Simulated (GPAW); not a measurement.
## Quasiparticle gap of CaO (honeycomb monolayer) in GPAW

Aim: the G0W0 gap of CaO (honeycomb monolayer) on LDA, step by step.

Main program and level: GPAW 26.7.0; LDA and many-body steps on it, plane waves.

## 1. The structure

The cell holds 2 atoms: 1 Ca and 1 O. Cell: a = 3.586 Å, b = 3.586 Å, c = 11.400 Å, α = 90.0°, β = 90.0°, γ = 120.0°. Vacuum lies along c.

The start is a generated structure, not a measured one.

## 2. Relaxation

This step: GPAW 26.7.0; DFT, LDA, plane waves, PAW.

Gaps follow bond lengths, so the structure is brought to rest first.

Contents of run.py:

```python
import json
import numpy as np
from gpaw.mpi import world
from ase import Atoms
from ase.constraints import FixSymmetry
from ase.filters import FrechetCellFilter
from ase.optimize import BFGS
from gpaw import GPAW, PW, FermiDirac

atoms = Atoms(['Ca', 'O'],
    cell=[[3.5859624053, 0.0000000000, 0.0000000000],
      [-1.7929812026, 3.1055345400, 0.0000000000],
      [0.0000000000, 0.0000000000, 11.4000000000]],
    scaled_positions=[[0.3333333333, 0.6666666667, 0.4824561404],
      [0.6666666667, 0.3333333333, 0.5175438596]],
    pbc=(True, True, False))
atoms.set_constraint(FixSymmetry(atoms))
atoms.calc = GPAW(mode=PW(700),
    xc='LDA',
    kpts={'size': (9, 9, 1), 'gamma': True},
    occupations=FermiDirac(0.02),
    convergence={'density': 1e-5},
    txt='relax.txt')
steps = []
opt = BFGS(FrechetCellFilter(atoms, mask=[1, 1, 0, 0, 0, 1]), logfile='bfgs.log')
opt.attach(lambda: steps.append([atoms.get_potential_energy(), atoms.cell[:], atoms.positions.copy(), atoms.get_forces()]))
converged = opt.run(fmax=0.03, steps=50)
res = {'converged': bool(converged), 'steps': steps, 'cell': atoms.cell[:], 'frac': atoms.get_scaled_positions()}

if world.rank == 0:
    with open('result.json', 'w') as f:
        json.dump(res, f, default=lambda x: x.tolist())
```

Run with:

```console
> mpirun -n 4 gpaw python run.py
```

The program printed:

```text
Step     Time          Energy          fmax
BFGS:    0       -12.803860        0.922807
BFGS:    1       -12.843346        0.889635
BFGS:    2       -13.016145        0.821261
BFGS:    3       -13.031136        0.454085
BFGS:    4       -13.044573        0.275191
BFGS:    5       -13.056019        0.090765
BFGS:    6       -13.057914        0.014759
```

Wall time 34 s (4 MPI ranks of Arm Neoverse V1, shared host); peak memory 0.94 GiB.

Step by step:

```csv
step,energy less that of the first step (eV),largest force (eV/Å)
1,0.0000,0.9228
2,-0.0395,0.8896
3,-0.2123,0.2855
4,-0.2273,0.3522
5,-0.2407,0.2752
6,-0.2522,0.0908
7,-0.2541,0.0104
```

The atoms that moved most (Å):

```csv
atom,dx,dy,dz,length
Ca1,0.000,0.000,0.198,0.198
O2,0.000,0.000,-0.198,0.198
```

Final coordinates:

```xyz
2
Lattice="3.7032 0.0000 0.0000 -1.8516 3.2071 0.0000 0.0000 0.0000 11.4000" Properties=species:S:1:pos:R:3
Ca    0.0000    2.1381    5.6980
O     1.8516    1.0690    5.7017
```

## 3. Ground state

The ground-state density comes first.

Contents of run.py:

```python
import json
import numpy as np
from gpaw.mpi import world
from ase import Atoms
from gpaw import GPAW, PW, FermiDirac

atoms = Atoms(['Ca', 'O'],
    cell=[[3.7032436806, 0.0000000000, 0.0000000000],
      [-1.8516218403, 3.2071031038, 0.0000000000],
      [0.0000000000, 0.0000000000, 11.4000000000]],
    scaled_positions=[[0.3333333333, 0.6666666667, 0.4998266643],
      [0.6666666667, 0.3333333333, 0.5001449729]],
    pbc=(True, True, False))
calc = GPAW(mode=PW(600),
    xc='LDA',
    kpts={'size': (9, 9, 1), 'gamma': True},
    occupations=FermiDirac(0.001),
    nbands=-7,
    convergence={'density': 1e-6, 'bands': -3},
    maxiter=100,
    txt='gs.txt')
atoms.calc = calc
res = {'energy': atoms.get_potential_energy()}
kpts = calc.get_ibz_k_points()
res['kpts'] = kpts
res['eigenvalues'] = [calc.get_eigenvalues(kpt=k) for k in range(len(kpts))]
res['n_electrons'] = calc.get_number_of_electrons()
calc.write('gs.gpw')

if world.rank == 0:
    with open('result.json', 'w') as f:
        json.dump(res, f, default=lambda x: x.tolist())
```

Run with:

```console
> mpirun -n 4 gpaw python run.py
```

The program printed:

```text
__  _  _
 | _ |_)|_||  |
 |__||  | ||/\| - 26.7.0

Input parameters:
  mode=PW(ecut=600.0),
  convergence={'density': 1e-06, 'bands': -3},
  kpts=MonkhorstPack(size=(9, 9, 1), gamma=True),
  maxiter=100,
  nbands=-7,
  occupations=Occupations(name='fermi-dirac', width=0.001, fixmagmom=False),
  xc=XC(name='LDA')
  [... matrices ...]
Diagonalizing LCAO Hamiltonian
Converting LCAO to pw mode

        Ca O

Atoms  # Å, Bohr magnetons
|   | symbol |         x |        y |        z |    initial magnetic moments |
| 0 |     Ca | -0.000000 | 2.138069 | 5.698024 | ( 0.0000,  0.0000,  0.0000) |
| 1 |      O |  1.851622 | 1.069034 | 5.701653 | ( 0.0000,  0.0000,  0.0000) |

Unit cell  # Å
| periodic |         x |        y |         z |   lengths |     angles |
|      yes |  3.703244 | 0.000000 |  0.000000 |  3.703244 |  90.000000 |
|      yes | -1.851622 | 3.207103 |  0.000000 |  3.703244 |  90.000000 |
|       no |  0.000000 | 0.000000 | 11.400000 | 11.400000 | 120.000000 |

Number of symmetries: 6
Symmetry operations  # r_c * U_cc + t_c -> r_c
|   | kind |            matrix            |
| 0 |  σ   |  1, 1, 0,  0,-1, 0,  0, 0, 1 |
| 1 |  E   |  1, 0, 0,  0, 1, 0,  0, 0, 1 |
| 2 |  C3  |  0, 1, 0, -1,-1, 0,  0, 0, 1 |
| 3 |  σ   |  0,-1, 0, -1, 0, 0,  0, 0, 1 |
| 4 |  σ   | -1, 0, 0,  1, 1, 0,  0, 0, 1 |
| 5 |  C3  | -1,-1, 0,  1, 0, 0,  0, 0, 1 |

BZ-sampling:
  Number of BZ points: 81
  Number of IBZ points: 12

  Monkhorst-Pack size: [9, 9, 1]
  Monkhorst-Pack shift: [0, 0, 0]

K-points  # in reciprocal-cell coordinates
|     |                                coordinates |     weight |
|   0 | (  0.00000000,   0.00000000,   0.00000000) | 0.01234568 |
|   1 | (  0.11111111,   0.00000000,   0.00000000) | 0.07407407 |
|   2 | (  0.22222222,  -0.11111111,   0.00000000) | 0.07407407 |
|   3 | (  0.22222222,   0.00000000,   0.00000000) | 0.07407407 |
|   4 | (  0.33333333,  -0.11111111,   0.00000000) | 0.14814815 |
|   5 | (  0.33333333,   0.00000000,   0.00000000) | 0.07407407 |
|   6 | (  0.33333333,   0.33333333,   0.00000000) | 0.02469136 |
|   7 | (  0.44444444,  -0.22222222,   0.00000000) | 0.07407407 |
|   8 | (  0.44444444,  -0.11111111,   0.00000000) | 0.14814815 |
|   9 | (  0.44444444,   0.00000000,   0.00000000) | 0.07407407 |
| ... |                                            |            |
|  11 | (  0.44444444,   0.44444444,   0.00000000) | 0.07407407 |

Plane wave coefficients: 4543
Cutoff: 600.0 eV

Spin-components: 1 (collinear spins)
Bands:           15
Projectors:      10
Spin-degeneracy: 2
Datatype:        complex128

  Storage: CPU
  Wave functions: 13_072_320 bytes (3_268_080 per core)
  Projectors: 18_301_248 bytes (4_575_312 per core)
  [... matrices ...]
Parallelization:
  kpt:    4
  domain: 1
  band:   1

Density:
  Valence electrons: 16.0
  Components: 1
  Grid points: [21 21 70]
  Charge: 0.0  # |e|

Potential:
  Grid points: [21 21 70]

species:
  Ca:
    name:    Calcium
    Z:       20.0
    valence: 10
    core:    10
    charge:  0.0  # [|e|]
    compensation charges:
      type: gauss
      rc: 0.37  # [Å]
      lmax: 2
    cutoffs:
      filter: 2.10  # [Å]
      core: 1.17  # [Å]
    projectors
    | kind |    occ | energy [eV] | rcut [Å] |
    |   3s |  2.000 |     -46.826 |    1.175 |
    |   4s |  2.000 |      -3.864 |    1.175 |
    |   3p |  6.000 |     -27.986 |    1.154 |
    |    p |        |      -0.774 |    1.154 |
    |    d |        |       0.000 |    0.937 |

    Using partial waves for Ca as LCAO basis

  O:
    name:    Oxygen
    Z:       8.0
    valence: 6
    core:    2
    charge:  0.0  # [|e|]
    compensation charges:
      type: gauss
      rc: 0.21  # [Å]
      lmax: 2
    cutoffs:
      filter: 1.17  # [Å]
      core: 0.83  # [Å]
    projectors
    | kind |    occ | energy [eV] | rcut [Å] |
    |   2s |  2.000 |     -23.752 |    0.688 |
    |   2p |  4.000 |      -9.195 |    0.598 |
    |    s |        |       3.459 |    0.688 |
    |    p |        |      18.016 |    0.598 |
    |    d |        |       0.000 |    0.619 |

    Using partial waves for O as LCAO basis

Reference energy: -20494.320923  # eV

eigensolver:
  PPCG
  Converge bands: -3
  niter=2

density mixing:
  MSR1-Mixer
  Pratt-step length: 0.05
  Maximum mixing coefficient: 0.75
  Old densities: 10
  SVD Regularization: 0.005
  Good broyden scale: 1.0
  Trust region scale: 1.0
  Backstep threshold: 4.0
  History deletion threshold: 6.0
  Fourier metric: weight=20.0, sigma=0.015

occupation numbers:
  Fermi-Dirac:
    width: 0.0010  # eV

poisson solver:
  ecut: 4800.0  # eV

xc functional:
  name: None

Initialization done in: 0.831 s

convergence criteria:
- Maximum integral of absolute [dens]ity change: 1e-06 electrons / valence electron
- Maximum [total energy] change in last 3 cyles: 0.0005 eV / valence electron
- Maximum integral of absolute [eigenst]ate change: 4e-08 eV^2 / valence electron
maximum number of iterations: 100

SCF iterations
|iter     |     time |      energy | eigst |  dens |
|iter:   1|  |  -16.204085 | +2.70 |       |
|iter:   2|  |  -15.355857 | +0.79 | -0.82 |
|iter:   3|  |  -13.140830 | +0.24 | -0.87 |
|iter:   4|  |  -13.020765 | -0.51 | -1.25 |
|iter:   5|  |  -12.983430 | -0.83 | -1.54 |
|iter:   6|  |  -12.982421 | -1.79 | -2.25 |
|iter:   7|  |  -12.982489c| -1.73 | -2.66 |
|iter:   8|  |  -12.982480c| -1.56 | -3.30 |
|iter:   9|  |  -12.982480c| -1.80 | -4.02 |
|iter:  10|  |  -12.982480c| -2.10 | -4.81 |
|iter:  11|  |  -12.982480c| -2.40 | -5.27 |
|iter:  12|  |  -12.982480c| -2.97 | -5.98 |
|iter:  13|  |  -12.982480c| -3.37 | -6.44c|
|iter:  14|  |  -12.982480c| -3.79 | -7.28c|
|iter:  15|  |  -12.982480c| -4.36 | -8.11c|
|iter:  16|  |  -12.982480c| -4.83 | -8.58c|
|iter:  17|  |  -12.982480c| -5.69 | -9.18c|
|iter:  18|  |  -12.982480c| -6.19 | -9.70c|
|iter:  19|  |  -12.982480c| -6.98 |-10.18c|
|iter:  20|  |  -12.982480c| -7.31 |-10.50c|
|iter:  21|  |  -12.982480c| -8.11c|-10.91c|

Converged in 21 steps
SCF loop duration: 7.758 s (0.369 s/step)
Energy contributions relative to reference atoms: (reference = -20494.320923)
  [... matrices ...]
Energy contributions:
  Kinetic:          13.545393
  Coulomb:         -10.176567
  Zero:             -0.618121
  External:          0.000000
  Xc:              -15.733186
  Entropy:          -0.000000
  Spinorbit:         0.000000
  ----------------------------
  Free energy:     -12.982480
  Extrapolated:    -12.982480

dipole moment: (-2.519985, 1.454915, -0.002815)  # |e|*Ang

Fermi level: -2.652
Eigenvalues  # (at kpt = [0.000, 0.000, 0.000])
| band index |      eig [eV] | occ [0-2] |
|          0 |       -39.851 |     2.000 |
|          1 |       -21.430 |     2.000 |
|          2 |       -21.047 |     2.000 |
|          3 |       -21.047 |     2.000 |
|          4 |       -17.285 |     2.000 |
|          5 |        -3.723 |     2.000 |
|          6 |        -3.723 |     2.000 |
|          7 |        -3.294 |     2.000 |
|          8 |        -0.164 |     0.000 |
|          9 |         1.520 |     0.000 |
|         10 |         2.225 |     0.000 |
|         11 |         4.109 |     0.000 |
|         12 |         4.839 |     0.000 |
|         13 |         4.839 |     0.000 |
|         14 |         5.262 |     0.000 |

Gap: 2.620 eV
Transition (v -> c):
  (s=0, k=11, n=7, [0.44, 0.44, 0.00]) -> (s=0, k=0, n=8, [0.00, 0.00, 0.00])
Direct/indirect transitions are different
Direct gap: 3.130 eV
Transition at: (s=0, k=0, n=7, [0.00, 0.00, 0.00])
vacuum-level: 1.831  # V
# Writing to gs.gpw (mode='')
  [... matrices ...]
```

Run time: 11 s. Hardware: 4 MPI ranks; peak memory 0.73 GiB; 42 s of CPU time.

Numbers from this step:

```
total energy               : -12.98 eV
gap                        : 2.620 eV
k of the valence top       : 0.4444, 0.4444, 0
k of the conduction bottom : 0, 0, 0
least direct gap           : 3.130 eV
```

The gap is indirect, with the least direct gap 0.51 eV higher.

## 4. Bands along the symmetry lines

Levels along a band path, at the cheap level, show where the edges lie and whether the meshes to come will hold them.

Contents of run.py:

```python
import json
import numpy as np
from gpaw.mpi import world
from gpaw import GPAW

path = [[0.000000, 0.000000, 0.000000],
    [0.062500, 0.000000, 0.000000],
    [0.125000, 0.000000, 0.000000],
    [0.187500, 0.000000, 0.000000],
    [0.250000, 0.000000, 0.000000],
    [0.312500, 0.000000, 0.000000],
    [0.375000, 0.000000, 0.000000],
    [0.437500, 0.000000, 0.000000],
    [0.500000, 0.000000, 0.000000],
    [0.479167, 0.041667, 0.000000],
    [0.458333, 0.083333, 0.000000],
    [0.437500, 0.125000, 0.000000],
    [0.416667, 0.166667, 0.000000],
    [0.395833, 0.208333, 0.000000],
    [0.375000, 0.250000, 0.000000],
    [0.354167, 0.291667, 0.000000],
    [0.333333, 0.333333, 0.000000],
    [0.291667, 0.291667, 0.000000],
    [0.250000, 0.250000, 0.000000],
    [0.208333, 0.208333, 0.000000],
    [0.166667, 0.166667, 0.000000],
    [0.125000, 0.125000, 0.000000],
    [0.083333, 0.083333, 0.000000],
    [0.041667, 0.041667, 0.000000],
    [0.000000, 0.000000, 0.000000]]
calc = GPAW('gs.gpw').fixed_density(kpts=path,
    symmetry='off',
    nbands=18,
    convergence={'bands': 14},
    txt='bands.txt')
res = {}
kpts = calc.get_ibz_k_points()
res['kpts'] = kpts
res['eigenvalues'] = [calc.get_eigenvalues(kpt=k) for k in range(len(kpts))]
res['n_electrons'] = calc.get_number_of_electrons()

if world.rank == 0:
    with open('result.json', 'w') as f:
        json.dump(res, f, default=lambda x: x.tolist())
```

Run with:

```console
> mpirun -n 4 gpaw python run.py
```

The program printed:

```text
Diagonalizing LCAO Hamiltonian
Converting LCAO to pw mode
convergence criteria:
- Maximum integral of absolute [eigenst]ate change: 4e-08 eV^2 / valence electron
maximum number of iterations: 100

SCF iterations
|iter     |     time |      energy | eigst |  dens |
|iter:   1|  |             | +2.78 |       |
|iter:   2|  |             | +1.18 |       |
|iter:   3|  |             | +0.27 |       |
[...]
|iter:   9|  |             | -5.92 |       |
|iter:  10|  |             | -7.03 |       |
|iter:  11|  |             | -7.65c|       |
SCF steps: 11
  __  _  _
 | _ |_)|_||  |
 |__||  | ||/\| - 26.7.0

Input parameters:
  mode=PW(ecut=600.0),
  convergence={'bands': 14},
  gpts=array([21, 21, 70]),
  kpts=KPoints(kpts=array([[0.      , 0.      , 0.      ],
         [0.0625  , 0.      , 0.      ],
         [0.125   , 0.      , 0.      ],
         [0.1875  , 0.      , 0.      ],
[...]
[0.479167, 0.041667, 0.      ],
         [0.458333, 0.083333, 0.      ],
[...]
[0.416667, 0.166667, 0.      ],
[...]
[0.25    , 0.25    , 0.      ],
[...]
[0.125   , 0.125   , 0.      ],
         [0.083333, 0.083333, 0.      ],
         [0.041667, 0.041667, 0.      ],
         [0.      , 0.      , 0.      ]])),
  maxiter=100,
  nbands=18,
  occupations=Occupations(name='fermi-dirac', width=0.001, fixmagmom=False),
  parallel={},
  symmetry=Symmetry(point_group=False, time_reversal=False),
  xc=XC(name='LDA')
  [... matrices ...]
timing:  # [seconds]
  Total: 0.028  # ━━━━━━━━━━━━━━━━━━━━━━━━━━━━━━━━━━━━━━━━━━━━━━━━━━━━━━━━━━━
```

Wall time 12 s (4 MPI ranks); peak memory 0.8 GiB.

This step gave:

```
gap                        : 2.608 eV
k of the valence top       : 0.5, 0, 0
k of the conduction bottom : 0, 0, 0
least direct gap           : 3.130 eV
```

The gap is 2.608 eV, −0.012 eV from the run before at this level.

The electronic bands at the labelled points (eV, zero at the top of the highest filled band; v1 is the highest filled band, c1 the lowest empty one):

```csv
point,v4,v3,v2,v1,c1,c2,c3,c4
Γ,-14.51,-0.95,-0.95,-0.52,2.61,4.29,5.00,6.88
halfway,-13.97,-1.14,-0.57,-0.50,3.58,4.95,5.91,7.32
M,-13.52,-1.06,-0.61,0.00,5.31,5.92,5.99,7.07
halfway,-13.46,-0.94,-0.60,-0.03,5.30,5.59,5.89,7.53
K,-13.39,-0.78,-0.59,-0.07,5.17,5.37,5.96,7.84
halfway,-13.84,-1.12,-0.58,-0.40,3.85,5.13,6.18,6.94
Γ,-14.51,-0.95,-0.95,-0.52,2.61,4.29,5.00,6.88
```

The electronic bands as a text plot (rows in eV, shown from -8.0 to 6.9 only):

```
    6.6 |+           +++++                       +++            +
    6.0 |         +++     +++++++++++++++++++++++   ++++++
    5.4 | ++++++++   +++++  +++++++++++++++++++++++++++   ++++++
    4.7 |+   ++++++++  +++++                  +++      ++++++   +
    4.1 |++++        ++                          ++++++      ++++
    3.5 |         +++                                  +++
    2.9 |+++++++++                                        +++++++
    2.3 |
    1.6 |
    1.0 |
    0.4 |
   -0.2 |******   *************************************   *******
   -0.9 |********************************************************
   -1.5 |
   -2.1 |
   -2.7 |
   -3.3 |
   -4.0 |
   -4.6 |
   -5.2 |
   -5.8 |
   -6.4 |
   -7.1 |
   -7.7 |
         Γ                   M           K                      Γ
```

## 5. Empty states on the mesh, 9×9×1 mesh, 229 bands

The sums over transitions need many empty states on a uniform mesh; this step solves for them.

Contents of run.py:

```python
import json
import numpy as np
from gpaw.mpi import world
from gpaw import GPAW

calc = GPAW('gs.gpw').fixed_density(kpts={'size': (9, 9, 1), 'gamma': True},
    nbands=267,
    convergence={'bands': 229},
    txt='nscf.txt')
calc.write('full.gpw', mode='all')
res = {}
kpts = calc.get_ibz_k_points()
res['kpts'] = kpts
res['eigenvalues'] = [calc.get_eigenvalues(kpt=k) for k in range(len(kpts))]
res['n_electrons'] = calc.get_number_of_electrons()

if world.rank == 0:
    with open('result.json', 'w') as f:
        json.dump(res, f, default=lambda x: x.tolist())
```

Run with:

```console
> mpirun -n 4 gpaw python run.py
```

The program printed:

```text
Diagonalizing LCAO Hamiltonian
Converting LCAO to pw mode
convergence criteria:
- Maximum integral of absolute [eigenst]ate change: 4e-08 eV^2 / valence electron
maximum number of iterations: 100

SCF iterations
|iter     |     time |      energy | eigst |  dens |
|iter:   1|  |             | +4.80 |       |
|iter:   2|  |             | +3.58 |       |
|iter:   3|  |             | +2.47 |       |
[...]
|iter:  14|  |             | -6.80 |       |
|iter:  15|  |             | -7.25 |       |
|iter:  16|  |             | -7.56c|       |
SCF steps: 16
  __  _  _
 | _ |_)|_||  |
 |__||  | ||/\| - 26.7.0

Input parameters:
  mode=PW(ecut=600.0),
  convergence={'bands': 229},
  gpts=array([21, 21, 70]),
  kpts=MonkhorstPack(size=(9, 9, 1), gamma=True),
  maxiter=100,
  nbands=267,
  occupations=Occupations(name='fermi-dirac', width=0.001, fixmagmom=False),
  parallel={},
  xc=XC(name='LDA')
# Writing to full.gpw (mode='all')
  [... matrices ...]

timing:  # [seconds]
  Total: 0.101  # ━━━━━━━━━━━━━━━━━━━━━━━━━━━━━━━━━━━━━━━━━━━━━━━━━━━━━━━━━━━
```

The job ended after 2.5 min (4 MPI ranks; peak memory 1.2 GiB).

This step gave:

```
gap                                                           : 2.620 eV
k of the valence top                                          : 0.4444, 0.4444, 0
k of the conduction bottom                                    : 0, 0, 0
least direct gap                                              : 3.130 eV
k points computed                                             : 12
lowest point of the top converged band, above the valence top : 77.7019 eV
```

On this mesh the gap is 2.620 eV.

(Continued in part 2 of 2.)

[Paths, hosts, dates, memory and timing lines, banners, echoed tables and standing remarks are left out of the program output.]

[Logs are printed without paths, hosts, clocks, repeated set-up lines and the standing remarks that a program may print on its own settings, such as how far it seeks lower states.]

[Runs of the session that timed out or met a known fault of the program may be left out.]

[Hosts, paths, dates, database ids (printed as entryN), source tags and the programs' standing remarks are cut or masked in the printed files.]
